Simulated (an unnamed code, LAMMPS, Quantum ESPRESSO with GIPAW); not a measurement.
# 29Si and 17O NMR of a model of silicate glass, part 2 of 3

LAMMPS, the unnamed code and Quantum ESPRESSO with GIPAW; PBE.

So far: Melt and quench; DFT relaxation.

**3. Field gradients**

Quadrupolar couplings follow from the ground-state density, with its shape near the nuclei restored by PAW, so they come from a single point.

This step: DFT, PBE, plane waves, PAW, scalar-relativistic, field gradients; PAW set soft_1, on the relaxed atoms.

Contents of input.yaml:

```yaml
crystal:
  lattice:
    - [6.96758158, 0.68513691, 0.97056538]
    - [0.68513691, 7.33596496, 0.0866897]
    - [0.97056538, 0.0866897, 9.12252768]
  atoms:
    - { symbol: Si, position: [0.19655515, 0.43122158, 0.57820843] }
    - { symbol: Si, position: [-0.00746942, 0.81319021, 0.46067286] }
[... 16 atom lines left out ...]
    - { symbol: O, position: [0.42134469, 0.39308888, 0.60218535] }
    - { symbol: O, position: [0.34165522, 0.86644892, 0.95472237] }
    - { symbol: O, position: [0.13588727, 0.65963723, 0.54782456] }
    - { symbol: O, position: [0.19933146, 0.32771156, 0.41519076] }
    - { symbol: O, position: [0.10599394, 0.99768617, 0.46353944] }
    - { symbol: O, position: [0.029828, 0.37780915, 0.71841138] }
  symmetry: { detect: false }
kpoints:
  mp_grid: { grid: [2, 2, 2] }
scf:
  occupations: { method: fixed }
hamiltonian:
  xc: pbe
  pseudopotentials: { kind: paw, frozen_core: stored, paw: { folder: soft_1 } }
output:
  forces: true
  stress: true
  efg: { quadrupole_moments_barn: { K: 0.0603, O: -0.02558 } }
  write_density: true
  write_potential: true
  elf: true
  volumetric_format: npy
```

Launch:

```console
$ dft run input.yaml --threads 4 --pin off --max-ram 14336MiB --backend cpu --events-out ev --progress --plain --runs-dir out
```

Output:

```text
[... set-up, SCF cycles and energies left out ...]
--- PAW observables at the nuclei: V_zz in 10²¹ V/m², potentials from the cell's mean, atoms counted from 1 ---
  atom   1  Si V_zz =    -3.833406   η = 0.7283   by run symmetry: not_imposed
            electrostatic potential = -1355.259956 V   contact ρ = none
  atom   2  Si V_zz =    -3.819896   η = 0.7209   by run symmetry: not_imposed
            electrostatic potential = -1355.434406 V   contact ρ = none
  atom   3  Si V_zz =    +4.414954   η = 0.1993   by run symmetry: not_imposed
            electrostatic potential = -1356.043195 V   contact ρ = none
  atom   4  Si V_zz =    -3.426719   η = 0.2852   by run symmetry: not_imposed
            electrostatic potential = -1354.747745 V   contact ρ = none
  atom   5  K  V_zz =    +5.034522   η = 0.5469   by run symmetry: not_imposed   C_q = +7.3406 MHz
            electrostatic potential = -2063.347204 V   contact ρ = none
  atom   6  K  V_zz =    -2.057835   η = 0.6852   by run symmetry: not_imposed   C_q = -3.0004 MHz
            electrostatic potential = -2064.119065 V   contact ρ = none
  atom   7  K  V_zz =    -3.724164   η = 0.4520   by run symmetry: not_imposed   C_q = -5.4300 MHz
            electrostatic potential = -2064.058626 V   contact ρ = none
  atom   8  K  V_zz =    -3.549753   η = 0.7481   by run symmetry: not_imposed   C_q = -5.1757 MHz
            electrostatic potential = -2063.241150 V   contact ρ = none
  atom   9  K  V_zz =    +3.898764   η = 0.5406   by run symmetry: not_imposed   C_q = +5.6846 MHz
            electrostatic potential = -2063.504912 V   contact ρ = none
  atom  10  K  V_zz =    -2.202173   η = 0.9187   by run symmetry: not_imposed   C_q = -3.2109 MHz
            electrostatic potential = -2063.550306 V   contact ρ = none
  atom  11  K  V_zz =    -5.860039   η = 0.4578   by run symmetry: not_imposed   C_q = -8.5442 MHz
            electrostatic potential = -2063.297819 V   contact ρ = none
  atom  12  K  V_zz =    -3.139971   η = 0.6007   by run symmetry: not_imposed   C_q = -4.5782 MHz
            electrostatic potential = -2064.000019 V   contact ρ = none
  atom  13  O  V_zz =    +4.794150   η = 0.2285   by run symmetry: not_imposed   C_q = -2.9653 MHz
            electrostatic potential = -620.077230 V   contact ρ = none
  atom  14  O  V_zz =    +9.269099   η = 0.1567   by run symmetry: not_imposed   C_q = -5.7331 MHz
            electrostatic potential = -618.903972 V   contact ρ = none
  atom  15  O  V_zz =    +4.361196   η = 0.3596   by run symmetry: not_imposed   C_q = -2.6975 MHz
            electrostatic potential = -620.645925 V   contact ρ = none
  atom  16  O  V_zz =    +4.729388   η = 0.2918   by run symmetry: not_imposed   C_q = -2.9252 MHz
            electrostatic potential = -620.566255 V   contact ρ = none
  atom  17  O  V_zz =    +4.199450   η = 0.4178   by run symmetry: not_imposed   C_q = -2.5975 MHz
            electrostatic potential = -620.496056 V   contact ρ = none
  atom  18  O  V_zz =    +4.703261   η = 0.1135   by run symmetry: not_imposed   C_q = -2.9091 MHz
            electrostatic potential = -620.116519 V   contact ρ = none
  atom  19  O  V_zz =    +4.279102   η = 0.1712   by run symmetry: not_imposed   C_q = -2.6467 MHz
            electrostatic potential = -620.066350 V   contact ρ = none
  atom  20  O  V_zz =    +4.762305   η = 0.4374   by run symmetry: not_imposed   C_q = -2.9456 MHz
            electrostatic potential = -620.368497 V   contact ρ = none
  atom  21  O  V_zz =    +8.485691   η = 0.2538   by run symmetry: not_imposed   C_q = -5.2486 MHz
            electrostatic potential = -618.818333 V   contact ρ = none
  atom  22  O  V_zz =    +9.237698   η = 0.1903   by run symmetry: not_imposed   C_q = -5.7137 MHz
            electrostatic potential = -618.647524 V   contact ρ = none
  atom  23  O  V_zz =    +7.674240   η = 0.5061   by run symmetry: not_imposed   C_q = -4.7467 MHz
            electrostatic potential = -618.730040 V   contact ρ = none
  atom  24  O  V_zz =    +4.732152   η = 0.1382   by run symmetry: not_imposed   C_q = -2.9269 MHz
            electrostatic potential = -620.249536 V   contact ρ = none
--- Band table (eV; the first three rows and the last of 8) ---
[...]
```

The job ended after 11 s (4 threads of Arm Neoverse V1, shared host; peak memory 1.3 GiB).

The largest coupling is 8.5 MHz, on K11 (K[5]).

Electrostatic potential energy in the ac plane at fractional y = 0.789, with atoms of Si and K and O within 0.2 Å of it. With pseudopotentials it is smooth inside the atoms' cores, unlike the true potential.

Ten even steps from '0' (-32 eV) to '9' (9 eV), each cell a mean:
```
89999954699999999998
99999975699998888888
99999999999987656788
99999999999987424688
99999888899987533688
99998754578998766788
99998510037899988889
99998500005899999999
99998620005899989999
88999863136899635888
57899987778999722664
02789999888999965620
40489999999999998612
20389999999999999831
23689999999999999974
15899999999999999972
02899999999999999960
13899999999999999983
67999999997579999998
99999999993005999999
99999999993002999999
89999999987214999988
89999999988889999988
89999988998899999988
```
Columns run along a (7.1 Å; values clipped at the 3rd and 97th percentile), rows up along c (9.2 Å). Atoms in or near the plane, at fractional coordinates: Si at (0.99, 0.46), K at (0.39, 0.67), O at (0.59, 0.15).

Valence density in the ac plane at fractional y = 0.789, with atoms of Si and K and O within 0.2 Å of it. It is the smooth field of the valence electrons, not physical close to the nuclei.

Values in e/Å³, 13 rows by 16 columns, each cell a mean:
```
0.0 0.0 0.0 0.1 0.6 1.6 1.5 0.5 0.2 0.1 0.1 0.1 0.1 0.1 0.0 0.0
0.0 0.0 0.0 0.0 0.2 0.4 0.5 0.3 0.1 0.1 0.2 0.7 1.0 0.5 0.1 0.0
0.0 0.0 0.0 0.0 0.1 0.3 0.3 0.1 0.0 0.0 0.1 0.6 1.3 0.9 0.3 0.0
0.0 0.0 0.0 0.1 0.9 2.5 2.9 1.5 0.3 0.0 0.1 0.1 0.2 0.2 0.1 0.0
0.1 0.1 0.1 0.1 0.7 2.7 3.8 2.9 0.7 0.1 0.2 0.5 0.7 0.4 0.2 0.1
0.3 0.4 0.3 0.1 0.1 0.4 0.9 0.7 0.2 0.1 0.2 1.1 2.5 1.7 0.6 0.3
0.3 0.4 0.3 0.2 0.1 0.0 0.0 0.0 0.0 0.0 0.1 0.3 0.8 0.9 0.6 0.3
0.5 0.3 0.2 0.1 0.0 0.0 0.0 0.0 0.0 0.0 0.0 0.0 0.1 0.2 0.4 0.6
3.1 1.1 0.3 0.1 0.0 0.0 0.0 0.0 0.0 0.0 0.0 0.0 0.0 0.2 0.7 2.6
3.7 1.6 0.3 0.1 0.0 0.0 0.0 0.1 0.3 0.4 0.2 0.1 0.0 0.1 0.5 2.2
0.4 0.3 0.1 0.0 0.0 0.0 0.1 0.4 2.4 4.8 2.5 0.5 0.1 0.0 0.1 0.2
0.1 0.0 0.0 0.0 0.1 0.1 0.1 0.3 1.6 4.2 3.2 0.7 0.1 0.0 0.1 0.1
0.1 0.0 0.0 0.1 0.4 0.6 0.5 0.3 0.3 0.4 0.4 0.2 0.1 0.0 0.0 0.1
```
Columns run along a (7.1 Å), rows up along c (9.2 Å). Atoms in or near the plane, at fractional coordinates: Si at (0.99, 0.46), K at (0.39, 0.67), O at (0.59, 0.15).

**4. The SCF step for GIPAW**

The magnetic response is built on the occupied wave functions of its own program, converged tightly since errors pass straight into the currents.

A patched development version of Quantum ESPRESSO. The PAW files were made with ld1.x from the pslibrary 1.0.0 recipes, with GIPAW reconstruction switched on.

Contents of scf.in:

```
&control
  calculation = 'scf'
  prefix = 'x'
  outdir = './tmp/'
  pseudo_dir = './'
/
&system
  ibrav = 0
  nat = 24
  ntyp = 3
  ecutwfc = 50
  ecutrho = 330
  nbnd = 80
  nosym = .true.
/
&electrons
  conv_thr = 1.0d-09
  mixing_beta = 0.7
  electron_maxstep = 100
/
ATOMIC_SPECIES
  Si 28.085 Si.pbe-n-kjpaw_psl.1.0.0-gipaw.UPF
  K 39.098 K.pbe-spn-kjpaw_psl.1.0.0-gipaw.UPF
  O 15.999 O.pbe-n-kjpaw_psl.1.0.0-gipaw.UPF
CELL_PARAMETERS angstrom
  6.96758158 0.68513691 0.97056538
  0.68513691 7.33596496 0.08668970
  0.97056538 0.08668970 9.12252768
ATOMIC_POSITIONS crystal
  Si 0.19655515 0.43122158 0.57820843
  Si -0.00746942 0.81319021 0.46067286
  Si 0.47016543 0.94966916 0.05634145
  Si 0.11809153 0.16546078 0.33583534
  K 0.79106662 0.69096039 0.82365556
  K 0.76129566 0.19518318 0.68463467
  K 0.94267642 -0.03519371 1.07643629
  K 0.38535156 0.79735997 0.66860625
  K 0.33520321 0.55927454 0.16351911
  K 0.58271599 0.09472059 0.37392737
  K 0.26742561 0.25654734 -0.11271742
  K 0.72058135 0.56981480 0.34496200
  O 0.76572140 0.85568395 0.56360657
  O 0.30322131 0.10389459 0.18668364
  O 0.61615682 0.07846955 0.95538968
  O 1.00918125 0.75087633 0.29200085
  O 0.58917197 0.78915218 0.14511593
  O 0.91180658 0.23385366 0.29046956
  O 0.42134469 0.39308888 0.60218535
  O 0.34165522 0.86644892 0.95472237
  O 0.13588727 0.65963723 0.54782456
  O 0.19933146 0.32771156 0.41519076
  O 0.10599394 0.99768617 0.46353944
  O 0.02982800 0.37780915 0.71841138
K_POINTS automatic
  2 2 2 1 1 1
```

Launch:

```console
$ mpirun -np 4 pw.x -nk 2 -in scf.in > scf.out
```

Output:

```text
bravais-lattice index     =            0
     lattice parameter (alat)  =      13.3568  a.u.
     unit-cell volume          =    3071.5620 (a.u.)^3
     number of atoms/cell      =           24
     number of atomic types    =            3
     number of electrons       =       160.00
     number of Kohn-Sham states=           80
     kinetic-energy cutoff     =      50.0000  Ry
     charge density cutoff     =     330.0000  Ry
     scf convergence threshold =      1.0E-09
     mixing beta               =       0.7000
     number of iterations used =            8  plain     mixing
     Exchange-correlation= SLA-PW-PBX-PBC
                           (   1   4   3   4   0   0   0)
[...]
Si                4.00    28.08500     Si( 1.00)
     K                 9.00    39.09800     K ( 1.00)
     O                 6.00    15.99900     O ( 1.00)

     No symmetry found
[...]
number of k points=     4
[...]
Dense  grid:   310987 G-vectors     FFT dimensions: (  80,  81, 108)

     Smooth grid:   146637 G-vectors     FFT dimensions: (  64,  64,  80)

     Check: negative core charge=   -0.000003

     Initial potential from superposition of free atoms

     starting charge     159.8471, renormalised to     160.0000
     Starting wfcs are  128 randomized atomic wfcs

     Self-consistent Calculation

     iteration #  1     ecut=    50.00 Ry     beta= 0.70
     Davidson diagonalization with overlap
     ethr =  1.00E-02,  avg # of iterations =  2.0

     total energy              =   -1588.31904893 Ry
     estimated scf accuracy    <       7.56168965 Ry

     iteration #  2     ecut=    50.00 Ry     beta= 0.70
     Davidson diagonalization with overlap
     ethr =  4.73E-03,  avg # of iterations =  6.0

     total energy              =   -1591.34852810 Ry
     estimated scf accuracy    <      10.64992247 Ry

     iteration #  3     ecut=    50.00 Ry     beta= 0.70
     Davidson diagonalization with overlap
     ethr =  4.73E-03,  avg # of iterations = 10.0

     total energy              =   -1592.04515300 Ry
     estimated scf accuracy    <       1.35795204 Ry

     iteration #  4     ecut=    50.00 Ry     beta= 0.70
     Davidson diagonalization with overlap
     ethr =  8.49E-04,  avg # of iterations =  5.2

     total energy              =   -1593.12919247 Ry
     estimated scf accuracy    <       0.43457940 Ry

     iteration #  5     ecut=    50.00 Ry     beta= 0.70
     Davidson diagonalization with overlap
     ethr =  2.72E-04,  avg # of iterations =  3.5

     total energy              =   -1593.12644852 Ry
     estimated scf accuracy    <       0.08024387 Ry

     iteration #  6     ecut=    50.00 Ry     beta= 0.70
     Davidson diagonalization with overlap
     ethr =  5.02E-05,  avg # of iterations =  6.0

     total energy              =   -1593.17706083 Ry
     estimated scf accuracy    <       0.17956024 Ry

[...]
total energy              =   -1593.20599888 Ry
[...]
iteration # 22     ecut=    50.00 Ry     beta= 0.70
     Davidson diagonalization with overlap
     ethr =  3.94E-12,  avg # of iterations =  4.5

     total energy              =   -1593.20599888 Ry
     estimated scf accuracy    <          8.4E-09 Ry

     iteration # 23     ecut=    50.00 Ry     beta= 0.70
     Davidson diagonalization with overlap
     ethr =  3.94E-12,  avg # of iterations =  5.0

     total energy              =   -1593.20599888 Ry
     estimated scf accuracy    <          1.8E-09 Ry

     iteration # 24     ecut=    50.00 Ry     beta= 0.70
     Davidson diagonalization with overlap
     ethr =  1.11E-12,  avg # of iterations =  6.0

     End of self-consistent calculation
     [one-electron energies left out]

!    total energy              =   -1593.20599888 Ry
     total all-electron energy =    -13762.661776 Ry
     estimated scf accuracy    <          7.0E-10 Ry

     The total energy is the sum of the following terms:
     one-electron contribution =    -440.27281837 Ry
     hartree contribution      =     297.93260097 Ry
     xc contribution           =    -206.49118242 Ry
     ewald contribution        =    -543.80519453 Ry
     one-center paw contrib.   =    -700.56940454 Ry

     convergence has been achieved in  24 iterations
[...]
JOB DONE.
```

(Continued in part 3 of 3.)

[Banner, clock, file and message-heading lines were taken out of the pw.x and gipaw.x logs.]

[Logs are printed without paths, hosts, clocks, repeated set-up lines and the standing remarks that a program may print on its own settings, such as how far it seeks lower states.]

[Hosts, paths, dates, database ids (printed as entryN), source tags and the programs' standing remarks are cut or masked in the printed files.]

[Where a shifted k mesh is named, it is that of the shielding runs; field gradients and relaxations by the unnamed code can have run on the unshifted mesh.]

[This study's Quantum ESPRESSO runs used a patched development version (8.0dev).]
